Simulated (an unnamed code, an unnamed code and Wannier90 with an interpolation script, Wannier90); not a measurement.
**AlH3 (R-3c): what limits a Wannier interpolation of GW**

How do the Wannier model and the GW settings move the interpolated bands of AlH3 (R-3c)?

Method: maximally localised Wannier functions from the overlaps of LDA states (plane waves, PAW), in Wannier90 4.0.3.

**1. Set-up**

It takes space group R-3c (No. 167, trigonal). The conventional cell has a = 4.449 Å, b = 4.449 Å, c = 11.804 Å, α = 90.00°, β = 90.00°, γ = 120.00°. Nearest to Al lie 6 H at 1.72 Å. Nearest to H lie 2 Al at 1.72 Å. Farther neighbours are not listed.

The cell and positions come from the Crystallography Open Database and are kept as given unless a step says otherwise.

**2. Wannier model on 8×8×8, by Wannier90**

w.win reads:

```
num_iter = 1200
conv_tol = 1.0e-8
conv_window = 5
dis_num_iter = 4000
dis_conv_tol = 1.0e-8
dis_mix_ratio = 0.7
write_hr = true
use_ws_distance = false
num_print_cycles = 50
! dft wannier90 interface
! projections by site (counted from 0) and shell: 0 3S, 1 3S, 0 3P, 1 3P, 2 1S, 3 1S, 4 1S, 5 1S, 6 1S, 7 1S
! states of the run's bands (counted from 1): 1-28
num_bands = 28
num_wann  = 14
dis_win_min = -7.94
dis_win_max = 21.75
dis_froz_min = -7.94
dis_froz_max = 6.0
guiding_centres = true

begin unit_cell_cart
Ang
        2.224650000012095       1.2844022763763505       3.9345666666945593
       -2.224650000012095       1.2844022763763505       3.9345666666945593
                      0.0       -2.568804552702701       3.9345666667108814
end unit_cell_cart

begin atoms_frac
Al                       0.0                      0.0                      0.0
Al                       0.5                      0.5                      0.5
H                      0.878                    0.622                     0.25
H                       0.25                    0.878                    0.622
H                      0.622                     0.25                    0.878
H                      0.122                    0.378                     0.75
H                       0.75                    0.122                    0.378
H                      0.378                     0.75                    0.122
end atoms_frac

mp_grid = 8 8 8

[... the mesh's points ...]
```

Started as:

```console
OMP_NUM_THREADS=1 mpirun -n 8 wannier90.x w > wannier90.x.log
```

The program printed:

```text
TEM
                                    ------

                              Lattice Vectors (Ang)
                    a_1     2.224650   1.284402   3.934567
                    a_2    -2.224650   1.284402   3.934567
                    a_3     0.000000  -2.568805   3.934567

                   Unit Cell Volume:      67.45450  (Ang^3)

                        Reciprocal-Space Vectors (Ang^-1)
                    b_1     1.412174   0.815319   0.532306
                    b_2    -1.412174   0.815319   0.532306
                    b_3     0.000000  -1.630638   0.532306

 *----------------------------------------------------------------------------*
 |   Site       Fractional Coordinate          Cartesian Coordinate (Ang)     |
 +----------------------------------------------------------------------------+
 | al   1   0.00000   0.00000   0.00000   |    0.00000   0.00000   0.00000    |
 | al   2   0.50000   0.50000   0.50000   |    0.00000   0.00000   5.90185    |
 | h    1   0.87800   0.62200   0.25000   |    0.56951   1.28440   6.88549    |
 | h    2   0.25000   0.87800   0.62200   |   -1.39708  -0.14899   6.88549    |
 | h    3   0.62200   0.25000   0.87800   |    0.82757  -1.13541   6.88549    |
 | h    4   0.12200   0.37800   0.75000   |   -0.56951  -1.28440   4.91821    |
 | h    5   0.75000   0.12200   0.37800   |    1.39708   0.14899   4.91821    |
 | h    6   0.37800   0.75000   0.12200   |   -0.82757   1.13541   4.91821    |
 *----------------------------------------------------------------------------*
                                ------------
                                K-POINT GRID
                                ------------

             Grid size =  8 x  8 x  8      Total points =  512

 *---------------------------------- MAIN ------------------------------------*
 |  Number of Wannier Functions               :                14             |
 |  Number of Objective Wannier Functions     :                14             |
 |  Number of input Bloch states              :                28             |
 |  Output verbosity (1=low, 5=high)          :                 1             |
 |  Timing Level (1=low, 5=high)              :                 1             |
 |  Optimisation (0=memory, 3=speed)          :                 3             |
 |  Length Unit                               :               Ang             |
 |  Post-processing setup (write *.nnkp)      :                 F             |
 |  Using Gamma-only branch of algorithms     :                 F             |
 *----------------------------------------------------------------------------*
 *------------------------------- WANNIERISE ---------------------------------*
 |  Total number of iterations                :              1200             |
 |  Number of CG steps before reset           :                 5             |
[...]
Cycle:    900
[...]
Sum of centres and spreads ( -0.008212, -0.000015, 59.018492 )    29.83113454

    900    -0.973E-06     0.0007618670       29.8311345409      24.03  <-- CONV
        O_D=      0.0291621 O_OD=      5.1111964 O_TOT=     29.8311345 <-- SPRD
 Delta: O_D=  0.4072160E-06 O_OD= -0.1380521E-05 O_TOT= -0.9733049E-06 <-- DLTA
 ------------------------------------------------------------------------------
 Cycle:    950
[...]
Sum of centres and spreads ( -0.008224, -0.000016, 59.018492 )    29.83108387

    950    -0.128E-05     0.0007861654       29.8310838693      24.89  <-- CONV
        O_D=      0.0291538 O_OD=      5.1111540 O_TOT=     29.8310839 <-- SPRD
 Delta: O_D= -0.1717108E-05 O_OD=  0.4351658E-06 O_TOT= -0.1281942E-05 <-- DLTA
[...]
Cycle:   1000
[...]
Cycle:   1050
[...]
Cycle:   1100
[...]
Cycle:   1150
[...]
1150    -0.110E-05     0.0007710509       29.8308739014      28.36  <-- CONV
        O_D=      0.0291270 O_OD=      5.1109708 O_TOT=     29.8308739 <-- SPRD
 Delta: O_D=  0.1843362E-05 O_OD= -0.2945332E-05 O_TOT= -0.1101970E-05 <-- DLTA
[...]
Cycle:   1200
[...]
Sum of centres and spreads ( -0.008300, -0.000016, 59.018492 )    29.83081315

   1200    -0.136E-05     0.0009011166       29.8308131455      29.22  <-- CONV
        O_D=      0.0291229 O_OD=      5.1109141 O_TOT=     29.8308131 <-- SPRD
 Delta: O_D=  0.6238552E-06 O_OD= -0.1978869E-05 O_TOT= -0.1355014E-05 <-- DLTA
 ------------------------------------------------------------------------------
 Final State
[...]
WF centre and spread   13  (  1.449493,  0.059052,  4.919408 )     1.41475433
  WF centre and spread   14  ( -0.775158,  1.225355,  4.917001 )     1.41469635
  Sum of centres and spreads ( -0.008300, -0.000016, 59.018492 )    29.83081315

         Spreads (Ang^2)       Omega I      =    24.690776074
        ================       Omega D      =     0.029122943
                               Omega OD     =     5.110914128
    Final Spread (Ang^2)       Omega Total  =    29.830813145
 ------------------------------------------------------------------------------

 Writing checkpoint file w.chk... done

 *---------------------------------------------------------------------------*
 |                               PLOTTING                                    |
 *---------------------------------------------------------------------------*

 *===========================================================================*
 |                             TIMING INFORMATION                            |
 *===========================================================================*
 |    Tag                                                Ncalls      Time (s)|
 |---------------------------------------------------------------------------|
 |kmesh: get                                        :         1         0.146|
 |overlap: read                                     :         1         2.626|
 |dis: main                                         :         1         8.385|
 |wann: main                                        :         1        20.920|
 |plot: main                                        :         1         0.224|
 *---------------------------------------------------------------------------*
 All done: wannier90 exiting
```

Run time: 34 s. Hardware: 8 MPI ranks of Arm Neoverse V1, shared host.

The loop ended before it converged.

**3. Wannier model on 8×8×8, by Wannier90**

Localised functions give a small Hamiltonian that interpolates between mesh points at no cost.

w.win: that of step 2 with these lines changed.

```diff
@@ -17,3 +17,3 @@
 dis_froz_min = -7.94
-dis_froz_max = 6.0
+dis_froz_max = 6.3
 guiding_centres = true
```

The program printed:

```text
[banner, memory and clock lines left out]
TEM
                                    ------

                              Lattice Vectors (Ang)
                    a_1     2.224650   1.284402   3.934567
                    a_2    -2.224650   1.284402   3.934567
                    a_3     0.000000  -2.568805   3.934567

                   Unit Cell Volume:      67.45450  (Ang^3)

                        Reciprocal-Space Vectors (Ang^-1)
                    b_1     1.412174   0.815319   0.532306
                    b_2    -1.412174   0.815319   0.532306
                    b_3     0.000000  -1.630638   0.532306

 *----------------------------------------------------------------------------*
 |   Site       Fractional Coordinate          Cartesian Coordinate (Ang)     |
 +----------------------------------------------------------------------------+
 | al   1   0.00000   0.00000   0.00000   |    0.00000   0.00000   0.00000    |
 | al   2   0.50000   0.50000   0.50000   |    0.00000   0.00000   5.90185    |
 | h    1   0.87800   0.62200   0.25000   |    0.56951   1.28440   6.88549    |
 | h    2   0.25000   0.87800   0.62200   |   -1.39708  -0.14899   6.88549    |
 | h    3   0.62200   0.25000   0.87800   |    0.82757  -1.13541   6.88549    |
 | h    4   0.12200   0.37800   0.75000   |   -0.56951  -1.28440   4.91821    |
 | h    5   0.75000   0.12200   0.37800   |    1.39708   0.14899   4.91821    |
 | h    6   0.37800   0.75000   0.12200   |   -0.82757   1.13541   4.91821    |
 *----------------------------------------------------------------------------*
                                ------------
                                K-POINT GRID
                                ------------

             Grid size =  8 x  8 x  8      Total points =  512

[...]
Sum of centres and spreads ( -0.689244, -2.361712, 58.128400 )    24.17065089

    350    -0.135E-10     0.0000347272       24.1706508910      53.61  <-- CONV
        O_D=      0.0192758 O_OD=      3.0760962 O_TOT=     24.1706509 <-- SPRD
 Delta: O_D=  0.1213103E-10 O_OD= -0.2560441E-10 O_TOT= -0.1347189E-10 <-- DLTA

             <<<     Delta < 1.000E-08  over  5 iterations     >>>
             <<< Wannierisation convergence criteria satisfied >>>

 Final State
[...]
WF centre and spread   13  (  1.115465, -0.031496,  5.169862 )     1.51746682
  WF centre and spread   14  ( -1.030414,  1.216086,  4.829463 )     1.26124112
  Sum of centres and spreads ( -0.689244, -2.361712, 58.128400 )    24.17065088

         Spreads (Ang^2)       Omega I      =    21.075278864
        ================       Omega D      =     0.019275799
                               Omega OD     =     3.076096217
    Final Spread (Ang^2)       Omega Total  =    24.170650880

 Writing checkpoint file w.chk... done

 *---------------------------------------------------------------------------*
 |                               PLOTTING                                    |
 *---------------------------------------------------------------------------*

 *===========================================================================*
 |                             TIMING INFORMATION                            |
 *===========================================================================*
 |    Tag                                                Ncalls      Time (s)|
 |---------------------------------------------------------------------------|
 |kmesh: get                                        :         1         0.146|
 |overlap: read                                     :         1         2.564|
 |dis: main                                         :         1        47.573|
 |wann: main                                        :         1         6.183|
 |plot: main                                        :         1         0.224|
 *---------------------------------------------------------------------------*
 All done: wannier90 exiting
```

It took 58 s on 8 MPI ranks.

Numbers from this step:

| Quantity | Value |
| --- | --- |
| gauge-invariant spread | 21.08 Å² |
| diagonal spread | 0.01928 Å² |
| off-diagonal spread | 3.076 Å² |
| total spread | 24.17 Å² |
| disentanglement steps | 3222 |
| r.m.s. interpolation error | 0.004499 eV |
| r.m.s. error near the gap | 0.006239 eV |

Near the gap the model misses directly solved bands by 6.2 meV r.m.s. and by 50 meV at most in the window tested. This tests the starting bands, not the corrections carried with them.

Frozen up to 5.25 eV; above it the model need not follow the bands. Electronic bands along the path, in eV, zero at the valence-band top; v1 is the highest filled band, c1 the lowest empty one:

```csv
point,v4,v3,v2,v1,c1,c2,c3,c4
Γ,-1.80,-1.80,-0.07,-0.07,1.95,5.76,5.79,6.06
halfway,-1.71,-1.71,-0.52,-0.52,3.51,5.96,6.41,6.65
T,-1.28,-1.28,-1.28,-1.28,4.54,4.54,8.30,8.67
halfway,-2.90,-2.90,-0.63,-0.63,5.52,5.54,7.84,7.95
H2,-4.04,-4.04,-0.72,-0.72,5.90,5.97,8.69,9.00
jump to H0,-4.04,-4.04,-0.72,-0.72,5.90,6.02,8.79,9.02
halfway,-2.91,-2.91,-1.08,-1.08,5.09,5.10,7.50,7.95
L,-1.74,-1.74,-1.40,-1.40,3.67,3.67,7.71,8.33
halfway,-2.20,-1.89,-0.76,-0.50,3.01,4.78,5.95,6.55
Γ,-1.80,-1.80,-0.07,-0.07,1.95,5.76,5.79,6.06
halfway,-2.91,-1.62,-1.24,-0.70,3.48,5.03,6.44,6.79
S0,-4.28,-2.85,-2.17,-0.11,6.31,6.41,7.08,9.23
jump to S2,-4.28,-2.85,-2.17,-0.11,6.22,6.36,6.88,9.07
halfway,-4.44,-3.14,-2.66,-0.01,5.37,7.32,7.48,8.68
F,-3.75,-3.24,-3.11,-0.07,5.30,7.66,7.88,8.07
halfway,-2.69,-2.58,-1.96,-0.02,4.13,5.66,6.76,6.99
Γ,-1.80,-1.80,-0.07,-0.07,1.95,5.76,5.79,6.06
```

The same for Kohn-Sham, solved directly:

```csv
point,v4,v3,v2,v1,c1,c2,c3,c4
Γ,-1.80,-1.80,-0.07,-0.07,1.95,5.60,5.68,5.68
T,-1.28,-1.28,-1.28,-1.28,4.54,4.54,8.15,8.15
H2,-4.04,-4.04,-0.72,-0.72,5.64,5.64,8.11,8.11
H0,-4.04,-4.04,-0.72,-0.72,5.64,5.64,8.11,8.11
L,-1.74,-1.74,-1.40,-1.40,3.67,3.67,7.40,7.40
Γ,-1.80,-1.80,-0.07,-0.07,1.95,5.60,5.68,5.68
S0,-4.28,-2.85,-2.17,-0.11,5.88,6.09,6.51,8.41
S2,-4.28,-2.85,-2.17,-0.11,5.88,6.09,6.51,8.41
F,-3.75,-3.24,-3.11,-0.07,5.29,7.31,7.55,7.65
Γ,-1.80,-1.80,-0.07,-0.07,1.95,5.60,5.68,5.68
```

[end of part 1 of 3]

[Paths, hosts, dates, memory and timing lines, banners, echoed tables and standing remarks are left out of the program output.]

[Logs are printed without paths, hosts, clocks, repeated set-up lines and the standing remarks that a program may print on its own settings, such as how far it seeks lower states.]

[Runs of the session that timed out or met a known fault of the program may be left out.]

[Hosts, paths, dates, database ids (printed as entryN), source tags and the programs' standing remarks are cut or masked in the printed files.]
